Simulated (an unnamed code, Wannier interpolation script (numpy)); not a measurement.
## honeycomb sheet of InSb: topological class of the filled bands

Aim: the topological invariants of the filled bands of honeycomb sheet of InSb with spin–orbit coupling.

Method: PBE, plane waves, spinors with spin–orbit coupling, in the unnamed code.

## Step 1: Starting point

The cell holds 2 atoms: 1 In and 1 Sb. Cell: a = 4.755 Å, b = 4.755 Å, c = 13.600 Å, α = 90.0°, β = 90.0°, γ = 120.0°. own sheet built from covalent radii, 13 A of vacuum; start for a relaxation. Vacuum lies along c.

 

## Step 2: Coarse relaxation

The built sheet is only a guess, so atoms and in-plane cell are relaxed first, cheaply: no spin–orbit coupling and a coarse mesh. The height of the cell is held.

File input.yaml:

```yaml
crystal:
  lattice:
    - [4.754819, 0.0, 0.0]
    - [-2.377409, 4.117794, 0.0]
    - [0.0, 0.0, 13.6]
  atoms:
    - { symbol: In, position: [0.33333333, 0.66666667, 0.52205882] }
    - { symbol: Sb, position: [0.66666667, 0.33333333, 0.47794118] }
kpoints:
  mp_grid: { grid: [4, 4, 1] }
scf:
  occupations: { method: fermi_dirac, width: 0.05 }
  max_iter: 100
hamiltonian:
  xc: pbe
relax:
  adjacent_minimum: "off"
  f_tol: 0.05
  max_steps: 40
  cell: { fix: [c, alpha, beta] }
```

The run is started by

```console
$ dft run input.yaml --threads 4 --pin off --max-ram 10240MiB --backend cpu --events-out ev --progress --plain --runs-dir out
```

Numbers of over 12 decimals in the logs are rounded to 6 here.

The log of the run:

```text
Engine: dft, x86_64-unknown-linux-gnu
Pseudopotentials: kind: paw
Pseudopotential: In, paw, valence charge 13, recommended cutoff 420 eV (normal), In.paw
Pseudopotential: Sb, paw, valence charge 15, recommended cutoff 420 eV (normal), Sb.paw
Functional definition: PBE
  parameter kappa = 0.804
  parameter beta = 0.066725
  exchange = pbe_x(kappa = kappa, mu = beta*pi^2/3)
[...]
--- Relaxed structure (4 steps of the walk, 4 accepted, 1 SCFs on fresh bases) ---
  F+E_penalty+E_count = -12081.75995345 eV   max|allowed force component| = 3.585e-3 eV/Å   (the final SCF, on the basis selected at the relaxed cell)
  cell:  # Å, volume = 258.8906 Å³
    - [4.688386, -2.8464182791824793e-7, 0]
    - [-2.344193, 4.060261, 0]
    - [0, 0, 13.6]
  atoms:
    - { symbol: In, position: [0.333333, 0.666667, 0.528432] }
    - { symbol: Sb, position: [0.666667, 0.333333, 0.471568] }
[key lines of the parts left out:]
SCF converged after 6 iterations
Free energy (F): -12081.759953 eV
Fermi energy:    -1.353124 eV
P = ⅓ Tr σ = -0.0206 GPa (-0.206 kbar)
```

It took 30 s on 4 threads of Intel Xeon at 2.50GHz (Skylake/Cascade Lake), shared host; peak memory 0.49 GiB; 25 s of CPU time.

Step by step:

```csv
step,energy less that of the first step (eV),largest force component (eV/Å),pressure (GPa),volume (Å³)
1,0.0000,0.2832,-0.11,266.28
2,-0.0068,0.3806,-0.26,258.91
3,-0.0321,0.0389,-0.04,260.06
4,-0.0330,0.0035,-0.02,258.89
5*,-0.0326,0.0036,-0.02,258.89
```

Relaxation steps marked * repeat the geometry before them on a plane-wave basis chosen anew for their cell, so energy and pressure can jump there.

Forces are held to the 6 operations that the run works with; a distortion that breaks them can't arise in this run.

```csv
cell as run,before,after,change
a (Å),4.755,4.688,-1.4 %
b (Å),4.755,4.688,-1.4 %
```

The atoms that moved most (Å, along periodic axes as changes of fractional coordinates times the final cell, across vacuum about the mean position):

```csv
atom,dx,dy,dz,length
In1,0.000,0.000,0.087,0.087
Sb2,0.000,0.000,-0.087,0.087
```

The relaxed structure:

```xyz
2
Lattice="4.6884 0.0000 0.0000 -2.3442 4.0603 0.0000 0.0000 0.0000 13.6000" Properties=species:S:1:pos:R:3
In    0.0000    2.7068    7.1867
Sb    2.3442    1.3534    6.4133
```

## Step 3: Relaxation

A finer mesh and a tighter force limit carry the relaxation on; a new start also renews the basis for the changed cell.

File input.yaml:

```yaml
crystal:
  lattice:
    - [4.6883856674, -2.846e-07, 0.0]
    - [-2.3441925872, 4.060261233, 0.0]
    - [0.0, 0.0, 13.6]
  atoms:
    - { symbol: In, position: [0.3333333333, 0.6666666667, 0.5284322746] }
    - { symbol: Sb, position: [0.6666666667, 0.3333333333, 0.4715677254] }
kpoints:
  mp_grid: { grid: [6, 6, 1] }
scf:
  occupations: { method: fermi_dirac, width: 0.05 }
  max_iter: 100
hamiltonian:
  xc: pbe
relax:
  adjacent_minimum: "off"
  f_tol: 0.01
  max_steps: 60
  cell: { fix: [c, alpha, beta] }
```

The log of the run:

```text
[...]
Crystal: 2 atoms, lattice volume = 258.891 Å³
Basis set: ecut = 420 eV, 5031 PW (Γ), exchange–correlation on 64×64×192 points (8 copies of the dense FFT grid, shifted against one another)
Bands: 18, of which v1, the nominal top of the filled ones, is band 14 counted from 1 (13 counted from 0)
Symmetry: 6 space group operations
[...]
k-points: 7 of 36 (time reversal used)
[...]
-0.000000      -0.005735       0.000000
       -0.000000       0.000000      -0.000762
  P = ⅓ Tr σ = -0.0041 GPa (-0.041 kbar)
--- Relaxed structure (3 steps of the walk, 3 accepted, 1 SCFs on fresh bases) ---
[...]
cell:  # Å, volume = 257.6927 Å³
    - [4.677526, -2.839576097350996e-7, 0]
    - [-2.338763, 4.050857, 0]
    - [0, 0, 13.6]
  atoms:
    - { symbol: In, position: [0.333333, 0.666667, 0.528144] }
    - { symbol: Sb, position: [0.666667, 0.333333, 0.471856] }
[key lines of the parts left out:]
SCF converged after 5 iterations
Free energy (F): -12081.823573 eV
Fermi energy:    -1.347632 eV
```

Wall time 35 s (4 threads); peak memory 0.52 GiB.

Step by step:

```csv
step,energy less that of the first step (eV),largest force component (eV/Å),pressure (GPa),volume (Å³)
1,0.0000,0.0299,-0.07,258.89
2,-0.0004,0.0205,0.00,257.95
3,-0.0006,0.0022,0.00,257.69
4*,-0.0005,0.0023,0.00,257.69
```

Relaxation steps marked * repeat the geometry before them on a plane-wave basis chosen anew for their cell, so energy and pressure can jump there.

The run keeps the 6 symmetry operations that it works with, so distortions that break them were not tested.

```csv
cell as run,before,after,change
a (Å),4.688,4.678,-0.2 %
b (Å),4.688,4.678,-0.2 %
```

Final coordinates:

```
In Sb
1.0
     4.67753    0.00000    0.00000
    -2.33876    4.05086    0.00000
     0.00000    0.00000   13.60000
In Sb
1 1
Cartesian
  0.0000 2.7006 7.1828
  2.3388 1.3503 6.4172
```

## Step 4: SCF on spinors, the unnamed code

Spin–orbit coupling can change the order of the bands, so the run uses two-component states.

File input.yaml:

```yaml
crystal:
  lattice:
    - [4.6775263882, -2.84e-07, 0.0]
    - [-2.3387629482, 4.050856821, 0.0]
    - [0.0, 0.0, 13.6]
  atoms:
    - { symbol: In, position: [0.3333333333, 0.6666666667, 0.5281442825] }
    - { symbol: Sb, position: [0.6666666667, 0.3333333333, 0.4718557175] }
kpoints:
  mp_grid: { grid: [5, 5, 1] }
  band_path:
    path:
      - [0.0, 0.0, 0.0]
      - [0.5, 0.0, 0.0]
      - [0.3333333333, 0.3333333333, 0.0]
      - [0.0, 0.0, 0.0]
    npoints: 15
scf:
  occupations: { method: fermi_dirac, width: 0.05 }
  n_extra_bands: 10
  max_iter: 120
hamiltonian:
  xc: pbe
magnetization:
  noncollinear: true
  spin_orbit: true
output:
  write_bands: true
  eigenvalues: true
checkpoint:
  write: ck
```

The log of the run:

```text
[...]
non-collinear run that drives no moment, with spin-orbit: no starting moment large enough to seed its density (crystal.atoms[].spin), no starting occupations that ask for one, no magnetisation constraint and no magnetic field, so the semilocal B_xc is pinned to zero
Crystal: 2 atoms, lattice volume = 257.693 Å³
Basis set: ecut = 420 eV, 5007 PW (Γ)
[...]
k-point 0: bands = [... 24 lower, -1.9825, -1.9825, -1.4802, -1.4802, -1.0091, -1.0091, 1.1982, 1.1982, ... 6 higher]
  k-point 1: bands = [... 24 lower, -2.9289, -2.7205, -2.2150, -2.1588, 0.1300, 0.3387, 1.2074, 1.2671, ... 6 higher]
  k-point 2: bands = [... 24 lower, -2.8225, -2.7915, -2.3461, -2.3163, -0.2621, -0.1804, 0.7484, 0.7605, ... 6 higher]
  k-point 4: bands = [... 24 lower, -3.8068, -3.6719, -1.9449, -1.8533, -0.3658, -0.2444, 2.0574, 2.0998, ... 6 higher]
[key lines of the parts left out:]
SCF converged after 8 iterations
Magnetization: |M| = 0.0000 μB,  M = (+0.0000, +0.0000, +0.0000) μB
Free energy (F): -12086.149620 eV
Fermi energy:    -1.244585 eV
```

The job ended after 49 s (4 threads; peak memory 1.1 GiB).

Read from the output:

```yaml
fermi_energy: -1.245 eV
gap_the_smaller_of_mesh_and_path: 0.471 eV
```

The run, held to time reversal, converged; its Fermi energy lies at -1.24 eV on this program's zero.

## Step 5: Topological invariants

The run restarts from the converged density, follows the filled states over planes of the zone, and reads parities where the symmetry of the state allows it.

input.yaml, the sections that differ from step 4:

```yaml
kpoints:
  mp_grid: { grid: [5, 5, 1] }
checkpoint:
  read: ck
output:
  topological_invariants: true
# crystal, scf, hamiltonian, magnetization: as in step 4
```

The log of the run:

```text
[...]
Crystal: 2 atoms, lattice volume = 257.693 Å³
Basis set: ecut = 420 eV, 5007 PW (Γ)
Bands: 38, of which v1, the nominal top of the filled ones, is band 28 counted from 1 (27 counted from 0)
Symmetry: 6 space group operations + 6 with time reversal
[...]
k-points: 5 of 25 (time reversal used)
[...]
--- Topological invariants of the lowest 28 bands, as many as the electrons (of this functional, at the state reached) ---
  two sampled axes: the sheet's index is ν = 0
  bands 28 and 29 are separated throughout the plane, as estimated from the states at the SCF's k-points
  smallest direct gap kept (no minimum is searched for): 0.4711 eV, known to 1.9e-4 eV, at k = (0.0000, 0.0000, 0.0000) in reciprocal vectors
  plane       ν
  k3 = 0      0
[key lines of the parts left out:]
Converged-ψ floor refinement (derivative, response, wavefunction or occupation consumer): ⟨swp⟩=7.2  Hψ=1359  notcnv=0
SCF converged after 3 iterations
Magnetization: |M| = 0.0000 μB,  M = (+0.0000, +0.0000, +0.0000) μB
Free energy (F): -12086.149620 eV
Fermi energy:    -1.244537 eV
```

The job ended after 44 s (4 threads; peak memory 1.1 GiB; 70 s of CPU time).

Planes of the zone:

```csv
normal,place,result
b3,centre,ν = 0
```

The Z₂ index is 0: no edge states are protected by time reversal.

## Step 6: Outcome

```json
{
  "direct gap between filled and empty bands": "open",
  "Z₂ index of the sheet": "0"
}
```

The Z₂ index is 0: no edge states are protected by time reversal.

[Logs and program files are shortened in this print: banners, set-up blocks, solver, clock and traceback lines can be left out without a mark of their own.]

[Logs are printed without paths, hosts, clocks, repeated set-up lines and the standing remarks that a program may print on its own settings, such as how far it seeks lower states.]

[Hosts, paths, dates, database ids (printed as entryN), source tags and the programs' standing remarks are cut or masked in the printed files.]

[Where a cell is said to come from a database of computed structures, the database is the Materials Project.]

[Lattice constants of own cells that a recipe calls measured were typed without a cited source.]
